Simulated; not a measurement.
**The honeycomb ZnO monolayer between two gates**

Aim: charge, voltage and capacitance of the honeycomb ZnO monolayer in a field-effect set-up.

Method: plane-wave DFT, PBE-D3(BJ), built-in PAW.

**1. Set-up**

The cell holds 2 atoms: 1 O and 1 Zn. Cell: a = 3.290 Å, b = 3.290 Å, c = 31.000 Å, α = 90.0°, β = 90.0°, γ = 120.0°. Vacuum lies along c.

**2. Relaxing the slab**

The starting cell is a guess, so the in-plane lattice and the atoms are relaxed first, with the slab cut off from its images along the normal.

Contents of input.yaml:

```yaml
crystal:
  lattice:
    - [3.29, 0.0, 0.0]
    - [-1.645, 2.8492235785, 0.0]
    - [0.0, 0.0, 31.0]
  atoms:
    - { symbol: O, position: [0.6666666667, 0.3333333333, 0.5] }
    - { symbol: Zn, position: [0.3333333333, 0.6666666667, 0.5] }
  periodic: [true, true, false]
kpoints:
  mp_grid: { grid: [12, 12, 1] }
hamiltonian:
  xc: pbe
  dispersion: d3bj
scf:
  occupations: { method: fermi_dirac, width: 0.05 }
  convergence: { dr2_threshold: 1.0e-09 }
relax:
  f_tol: 0.004
  max_steps: 90
  cell: {}
output:
  write_potential: true
  write_density: true
  volumetric_format: npy
```

The run is started by

```console
dft run input.yaml --threads 8 --pin off --max-ram 16384MiB --backend cpu --events-out ev --progress --plain --runs-dir out
```

Numbers of over 12 decimals in the logs are rounded to 6 here.

Output:

```text
Warning: relax.cell: scf.convergence.dr2_threshold = 1e-9 eV is looser than the 2e-10 eV advised for a relaxation that steers and ends on the stress (1e-10 eV for each atom of the cell: 2). What an SCF threshold leaves in a stress goes as its square root, and in the free energy as the threshold itself, and one threshold admits the most on a small cell: [figures from the program's tests cut] Set scf.convergence.dr2_threshold to 2e-10 eV or tighter. The threshold is an SCF's pass mark: one that does not reach it within its budget of iterations ends unconverged, or closes short of it on a stop that the run arms, and scf.convergence.dr2_threshold's page says what that costs each kind of run
Engine: dft, x86_64-unknown-linux-gnu
Pseudopotentials: kind: paw
Pseudopotential: O, paw, valence charge 6, recommended cutoff 420 eV (normal), O.paw
Pseudopotential: Zn, paw, valence charge 12, recommended cutoff 420 eV (normal), Zn.paw
Functional definition: PBE
  parameter kappa = 0.804
  parameter beta = 0.066725
  exchange = pbe_x(kappa = kappa, mu = beta*pi^2/3)
  correlation = pbe_c(beta = beta)
Crystal: 2 atoms, lattice volume = 290.592 Å³
Basis set: ecut = 420 eV, 5803 PW (Γ), exchange–correlation on 48×48×432 points (8 copies of the dense FFT grid, shifted against one another)
Bands: 13, of which v1, the nominal top of the filled ones, is band 9 counted from 1 (8 counted from 0)
Symmetry: 12 space group operations
Space group: P-6m2 (ITA 187), of the structure as read, at distance tolerance 6.6e-5 Å
k-points: 19 of 144 (time reversal used)
Non-local potential: O, projectors of the file, l = 0: 2, l = 1: 2, l = 2: 1
Non-local potential: Zn, projectors of the file, l = 0: 2, l = 1: 2, l = 2: 3, l = 3: 1
PAW form: soft (Blöchl's): semilocal exchange-correlation on the pseudo side does not see the compensation charge
PAW one-centre angular grid: O, 110 points (default); XC on 64 Gauss nodes
PAW one-centre angular grid: Zn, 590 points (default); XC on 64 Gauss nodes
Initial density: superposition of atomic densities (neutral atoms: chi_scale 0, normalization atom), corrected by the library's trained network
Initial wavefunctions: pseudopotential atomic-orbital guess
Functional: x = pbe(κ = 0.804, μ = 0.219515), c = pbe(β = 0.066725)
SCF iter   1: F=—  HF=-3886.562665 eV  |F-HF|=—  |Δ(HF+E_count)|=         —  Δρ=1.46e-3  dr2=2.89e-3  ethr=1.77e-3  ⟨swp⟩=7.6  Hψ=1822  notcnv=0
preconditioner: auto → none  [insulator: Δε(μ)=1.660 eV  Ē_g=11.737 eV  σ=0.050 eV  W_gap=1.00  n_scr=16 (ndim 8)  ℏωp=9.2 eV  f_vac=0.868  D(μ)=0.00/eV (n_scr^D=0)  ε∞_Penn≈1.6]
SCF iter   2: F=—  HF=-3886.563321 eV  |F-HF|=—  |Δ(HF+E_count)|=   6.56e-4  Δρ=4.41e-4  dr2=3.64e-4  ethr=1.61e-5  ⟨swp⟩=3.5  Hψ=783  notcnv=0
SCF iter   3: F=—  HF=-3886.563520 eV  |F-HF|=—  |Δ(HF+E_count)|=   1.99e-4  Δρ=3.34e-4  dr2=1.91e-4  ethr=2.02e-6  ⟨swp⟩=2.1  Hψ=480  notcnv=0
SCF iter   4: F=—  HF=-3886.563738 eV  |F-HF|=—  |Δ(HF+E_count)|=   2.18e-4  Δρ=1.94e-4  dr2=5.78e-5  ethr=1.06e-6  ⟨swp⟩=2.6  Hψ=475  notcnv=0
SCF iter   5: F=—  HF=-3886.563824 eV  |F-HF|=—  |Δ(HF+E_count)|=   8.59e-5  Δρ=4.65e-5  dr2=4.34e-6  ethr=3.21e-7  ⟨swp⟩=3.2  Hψ=502  notcnv=0
SCF iter   6: F=—  HF=-3886.563839 eV  |F-HF|=—  |Δ(HF+E_count)|=   1.52e-5  Δρ=7.19e-6  dr2=9.84e-8  ethr=2.41e-8  ⟨swp⟩=2.3  Hψ=489  notcnv=0
SCF iter   7: F=—  HF=-3886.563838 eV  |F-HF|=—  |Δ(HF+E_count)|=   6.89e-7  Δρ=2.40e-6  dr2=1.21e-8  ethr=5.47e-10  ⟨swp⟩=2.8  Hψ=475  notcnv=0
SCF iter   8: F=-3886.563838 eV  HF=-3886.563838 eV  |F-HF|=3.73e-11  |Δ(HF+E_count)|=   6.71e-9  Δρ=2.10e-7  dr2=7.76e-11  ethr=5.56e-12  ⟨swp⟩=7.5  Hψ=1794  notcnv=0
SCF 1 converged in 8 iterations: F = -3886.563838 eV  dr2 = 7.76e-11
  greatest PAW one-centre occupation: 0.988 electrons in one spin orbital (limit 2), on the Zn atom at site 1 (counted from 0), in its partial waves of l = 2
relax step   1: F+E_penalty+E_count = -3886.56383837 eV  Δ(F+E_penalty+E_count) = +0.000e0 eV  max|allowed force component| = 1.619e-16 eV/Å  Δτ_max = 0.0000 Å  P = -0.825 N/m  Ω = 290.592 Å³  fix = [c, alpha, beta]  reactions: c -0.000 N/m  (8 SCF iters, accepted)
Crystal: 2 atoms, lattice volume = 289.245 Å³
Basis set: ecut = 420 eV, 5755 PW (Γ), exchange–correlation on 48×48×432 points (8 copies of the dense FFT grid, shifted against one another)
Initial density: handed on by an earlier stage of this run
Initial wavefunctions: those handed on with the density
iter 1 solved again at ethr=1.56e-6 eV; its pass at ethr=3.10e-3 eV (dr2=2.81e-4 eV) is discarded
SCF iter   1: F=—  HF=-3886.566107 eV  |F-HF|=—  |Δ(HF+E_count)|=         —  Δρ=3.04e-4  dr2=2.73e-4  ethr=1.56e-6  ⟨swp⟩=3.3  Hψ=1763  notcnv=0
preconditioner: auto → none  [insulator: Δε(μ)=1.667 eV  Ē_g=11.891 eV  σ=0.050 eV  W_gap=1.00  n_scr=16 (ndim 8)  ℏωp=9.3 eV  f_vac=0.863  D(μ)=0.00/eV (n_scr^D=0)  ε∞_Penn≈1.6]
SCF iter   2: F=—  HF=-3886.566088 eV  |F-HF|=—  |Δ(HF+E_count)|=   1.93e-5  Δρ=2.81e-4  dr2=1.80e-4  ethr=1.52e-6  ⟨swp⟩=2.1  Hψ=423  notcnv=0
SCF iter   3: F=—  HF=-3886.566045 eV  |F-HF|=—  |Δ(HF+E_count)|=   4.31e-5  Δρ=4.29e-5  dr2=2.59e-6  ethr=1.00e-6  ⟨swp⟩=2.3  Hψ=388  notcnv=0
SCF iter   4: F=—  HF=-3886.566070 eV  |F-HF|=—  |Δ(HF+E_count)|=   2.48e-5  Δρ=1.94e-5  dr2=6.60e-7  ethr=1.44e-8  ⟨swp⟩=2.4  Hψ=458  notcnv=0
SCF iter   5: F=—  HF=-3886.566066 eV  |F-HF|=—  |Δ(HF+E_count)|=   3.75e-6  Δρ=2.44e-6  dr2=1.16e-8  ethr=3.67e-9  ⟨swp⟩=2.8  Hψ=483  notcnv=0
SCF iter   6: F=-3886.566066 eV  HF=-3886.566066 eV  |F-HF|=3.20e-10  |Δ(HF+E_count)|=   3.98e-9  Δρ=6.08e-7  dr2=7.88e-10  ethr=5.56e-12  ⟨swp⟩=9.3  Hψ=1635  notcnv=0
SCF 2 converged in 6 iterations: F = -3886.566066 eV  dr2 = 7.88e-10
relax step   2: F+E_penalty+E_count = -3886.56606611 eV  Δ(F+E_penalty+E_count) = -2.228e-3 eV  max|allowed force component| = 1.665e-16 eV/Å  Δτ_max = 0.0000 Å  P = -0.492 N/m  Ω = 289.245 Å³  energy of the carried Pulay correction = +4.394e-4 eV  fix = [c, alpha, beta]  reactions: c -0.000 N/m  (6 SCF iters, accepted)
Crystal: 2 atoms, lattice volume = 287.268 Å³
Basis set: ecut = 420 eV, 5707 PW (Γ), exchange–correlation on 48×48×432 points (8 copies of the dense FFT grid, shifted against one another)
iter 1 solved again at ethr=3.43e-6 eV; its pass at ethr=3.10e-3 eV (dr2=6.18e-4 eV) is discarded
SCF iter   1: F=—  HF=-3886.567791 eV  |F-HF|=—  |Δ(HF+E_count)|=         —  Δρ=4.53e-4  dr2=5.99e-4  ethr=3.43e-6  ⟨swp⟩=2.9  Hψ=1802  notcnv=0
preconditioner: auto → none  [insulator: Δε(μ)=1.675 eV  Ē_g=11.925 eV  σ=0.050 eV  W_gap=1.00  n_scr=16 (ndim 8)  ℏωp=9.3 eV  f_vac=0.863  D(μ)=0.00/eV (n_scr^D=0)  ε∞_Penn≈1.6]
SCF iter   2: F=—  HF=-3886.567739 eV  |F-HF|=—  |Δ(HF+E_count)|=   5.19e-5  Δρ=4.15e-4  dr2=3.89e-4  ethr=3.33e-6  ⟨swp⟩=2.2  Hψ=426  notcnv=0
SCF iter   3: F=—  HF=-3886.567647 eV  |F-HF|=—  |Δ(HF+E_count)|=   9.13e-5  Δρ=6.41e-5  dr2=5.80e-6  ethr=2.16e-6  ⟨swp⟩=2.3  Hψ=389  notcnv=0
SCF iter   4: F=—  HF=-3886.567675 eV  |F-HF|=—  |Δ(HF+E_count)|=   2.76e-5  Δρ=2.90e-5  dr2=1.58e-6  ethr=3.22e-8  ⟨swp⟩=2.6  Hψ=500  notcnv=0
SCF iter   5: F=—  HF=-3886.567673 eV  |F-HF|=—  |Δ(HF+E_count)|=   1.74e-6  Δρ=4.85e-6  dr2=4.79e-8  ethr=8.77e-9  ⟨swp⟩=2.5  Hψ=442  notcnv=0
SCF iter   6: F=—  HF=-3886.567673 eV  |F-HF|=—  |Δ(HF+E_count)|=   4.88e-9  Δρ=2.13e-6  dr2=1.06e-8  ethr=2.66e-10  ⟨swp⟩=2.4  Hψ=441  notcnv=0
SCF iter   7: F=-3886.567673 eV  HF=-3886.567673 eV  |F-HF|=1.73e-10  |Δ(HF+E_count)|=   1.63e-9  Δρ=3.57e-7  dr2=3.11e-10  ethr=5.56e-12  ⟨swp⟩=7.7  Hψ=1785  notcnv=0
SCF 3 converged in 7 iterations: F = -3886.567673 eV  dr2 = 3.11e-10
relax step   3: F+E_penalty+E_count = -3886.56767320 eV  Δ(F+E_penalty+E_count) = -1.607e-3 eV  max|allowed force component| = 2.313e-18 eV/Å  Δτ_max = 0.0000 Å  P = +0.014 N/m  Ω = 287.268 Å³  energy of the carried Pulay correction = +1.088e-3 eV  fix = [c, alpha, beta]  reactions: c +0.000 N/m  (7 SCF iters, accepted)
Initial wavefunctions: pseudopotential atomic-orbital guess (no wavefunctions were taken with the density)
iter 1 solved again at ethr=1.74e-7 eV; its pass at ethr=3.10e-3 eV (dr2=3.13e-5 eV) is discarded
SCF iter   1: F=—  HF=-3886.566618 eV  |F-HF|=—  |Δ(HF+E_count)|=         —  Δρ=2.82e-5  dr2=3.67e-7  ethr=1.74e-7  ⟨swp⟩=4.7  Hψ=2840  notcnv=0
preconditioner: auto → none  [insulator: Δε(μ)=1.657 eV  Ē_g=11.906 eV  σ=0.050 eV  W_gap=1.00  n_scr=16 (ndim 8)  ℏωp=9.3 eV  f_vac=0.863  D(μ)=0.00/eV (n_scr^D=0)  ε∞_Penn≈1.6]
SCF iter   2: F=—  HF=-3886.566646 eV  |F-HF|=—  |Δ(HF+E_count)|=   2.79e-5  Δρ=1.65e-5  dr2=3.41e-7  ethr=2.04e-9  ⟨swp⟩=2.7  Hψ=493  notcnv=0
SCF iter   3: F=—  HF=-3886.566646 eV  |F-HF|=—  |Δ(HF+E_count)|=   1.30e-7  Δρ=1.00e-5  dr2=1.61e-7  ethr=1.89e-9  ⟨swp⟩=2.1  Hψ=425  notcnv=0
SCF iter   4: F=—  HF=-3886.566646 eV  |F-HF|=—  |Δ(HF+E_count)|=   1.05e-8  Δρ=1.12e-6  dr2=1.13e-9  ethr=8.96e-10  ⟨swp⟩=2.4  Hψ=436  notcnv=0
SCF iter   5: F=-3886.566646 eV  HF=-3886.566646 eV  |F-HF|=2.53e-10  |Δ(HF+E_count)|=  3.91e-10  Δρ=4.98e-7  dr2=2.17e-10  ethr=5.56e-12  ⟨swp⟩=12.8  Hψ=2019  notcnv=0
SCF 4 converged in 5 iterations: F = -3886.566646 eV  dr2 = 2.17e-10
relax step   4: F+E_penalty+E_count = -3886.56664590 eV  Δ(F+E_penalty+E_count) = +1.027e-3 eV  max|allowed force component| = 7.401e-17 eV/Å  Δτ_max = 0.0000 Å  P = -0.007 N/m  Ω = 287.268 Å³  fix = [c, alpha, beta]  reactions: c -0.000 N/m  stress off target by 7.47e-3 N/m on what of the cell is left free  SCF on the basis re-selected at this cell (its energy is not comparable with the rows above)  (5 SCF iters)
basis re-selected at this cell: Δ(F+E_penalty+E_count) = +1.027e-3 eV, ΔP = -0.021 N/m vs the last step (what re-selecting the basis moved, of the pressure what is left beyond the Pulay correction that the steps carried, after the strain that the cell walked since its last selection, with what the two solves' SCF thresholds leave and, on support functions, any second-order correction that the steps lacked; it is no m [...]
WARN: The output density's exchange-correlation potential varies sharply where the density is thin. Do not read a vacuum level from v_tot or v_xc, or from such a field of the output density. On a cell that repeats whose density bears no net charge and no dipole along the vacuum's axis use v_es (v_loc + v_h of the components); under efield.dipole_correction with no amplitude use v_es + v_field, which holds any externa [...]
SCF converged after 5 iterations
Free energy (F): -3886.566646 eV
Harris-Foulkes:  -3886.566646 eV  (|F-HF|=2.53e-10)
Internal energy: -3886.566646 eV  (E = F + TS)
E sigma→0 (E₀):  -3886.566646 eV
Fermi energy:    -4.314084 eV
--- Per-component energies (eV) ---
  E_band       = -191.388048
  E_kinetic    = 304.297252
  E_local      = -24936.558166  (includes V_loc(G=0)·N_el)
  E_nonlocal   = 665.900144
  E_hartree    = 12177.763571
  E_xc         = -209.342123
  E_vxc        = -143.920839  (∫ρ·V_xc dr)
  E_paw        = -1988.458075  (= ΣΔE_a)
  E_vpaw       = -436.636107  (= ΣTr[D̂ρ^β])
  E_aug_tail   = 0.002116  (compensation charges beyond the density's cutoff)
  E_ewald      = 10099.991725
  E_disp       = -0.163088  (pairwise vdW)
  E_smearing   = -0.000000  (= −TS)
  E_closure    = -0.000000  (closes the sum)
  Σ components = -3886.566646   (vs F -3886.566646, Δ=0.00e0)
--- Forces (eV/Å), atoms counted from 1 ---
  atom   1  O      0.00000000     0.00000000     0.00000000
  atom   2  Zn     0.00000000     0.00000000     0.00000000
  max |Σ_I F_I| component: 1.48e-16 eV/Å
--- 2D stress c σ (N/m, compression-positive) ---
       -0.007472      -0.000000       0.000000
        0.000000      -0.007472       0.000000
        0.000000       0.000000       0.000000
  P = ½ c Tr σ = -0.0075 N/m
--- Band table (eV; the first three rows and the last of 19) ---
  k-point 0: bands = [... 5 lower, -9.9447, -7.7497, -5.1660, -5.1660, -3.5088, -0.7390, -0.0450, 0.2263]
  k-point 1: bands = [... 5 lower, -9.9474, -7.6307, -5.5666, -5.2864, -3.1137, -0.6514, 0.0947, 0.3508]
  k-point 2: bands = [... 5 lower, -9.9467, -7.3207, -6.3438, -5.6145, -2.3433, -0.4012, 0.5070, 0.7244]
  k-point 18: bands = [... 5 lower, -9.2919, -8.9471, -8.8478, -5.9242, 1.6437, 2.1343, 3.7836, 4.4337]
  the weakly bound empty levels are not read free of the cell's end (no_gap_told)
--- Relaxed structure (3 steps of the walk, 3 accepted, 1 SCFs on fresh bases) ---
  F+E_penalty+E_count = -3886.56664590 eV   max|allowed force component| = 7.401e-17 eV/Å   (the final SCF, on the basis selected at the relaxed cell)
  cell:  # Å, volume = 287.2682 Å³
    - [3.271128, -2.0951710191267486e-18, 0.0]
    - [-1.635564, 2.832880, 0.0]
    - [0.0, 0.0, 31.0]
  atoms:
    - { symbol: O, position: [0.666667, 0.333333, 0.500000] }
    - { symbol: Zn, position: [0.333333, 0.666667, 0.500000] }
```

It took 3.2 s on 8 threads of INTEL XEON PLATINUM 8581C at 2.10GHz (Emerald Rapids), shared host; peak memory 0.73 GiB.

Relaxation path:

| step | energy less that of the first step (eV) | largest force component (eV/Å) | volume (Å³) |
| --- | --- | --- | --- |
| 1 | 0.0000 | 0.0000 | 290.59 |
| 2 | -0.0022 | 0.0000 | 289.24 |
| 3 | -0.0038 | 0.0000 | 287.27 |
| 4* | -0.0028 | 0.0000 | 287.27 |

Relaxation steps marked * repeat the geometry before them on a plane-wave basis chosen anew for their cell, so energy and pressure can jump there.

Forces are held to the 12 operations that the run works with; a distortion that breaks them can't arise in this run.

| cell as run | before | after | change |
| --- | --- | --- | --- |
| a (Å) | 3.290 | 3.271 | -0.6 % |
| b (Å) | 3.290 | 3.271 | -0.6 % |

Final coordinates:

```xyz
2
Lattice="3.2711 0.0000 0.0000 -1.6356 2.8329 0.0000 0.0000 0.0000 31.0000" Properties=species:S:1:pos:R:3
O     1.6356    0.9443   15.5000
Zn    0.0000    1.8886   15.5000
```

The lattice constant a goes from 3.290 to 3.271 Å.

(Part 1 of 4 ends here.)

[Logs are printed without paths, hosts, clocks, repeated set-up lines and the standing remarks that a program may print on its own settings, such as how far it seeks lower states.]

[Hosts, paths, dates, database ids (printed as entryN), source tags and the programs' standing remarks are cut or masked in the printed files.]

[Maps of the electrostatic potential energy from the program leave out the sawtooth potential of an applied field or a dipole correction, so their vacuum need not be flat; planar profiles and work functions include it.]
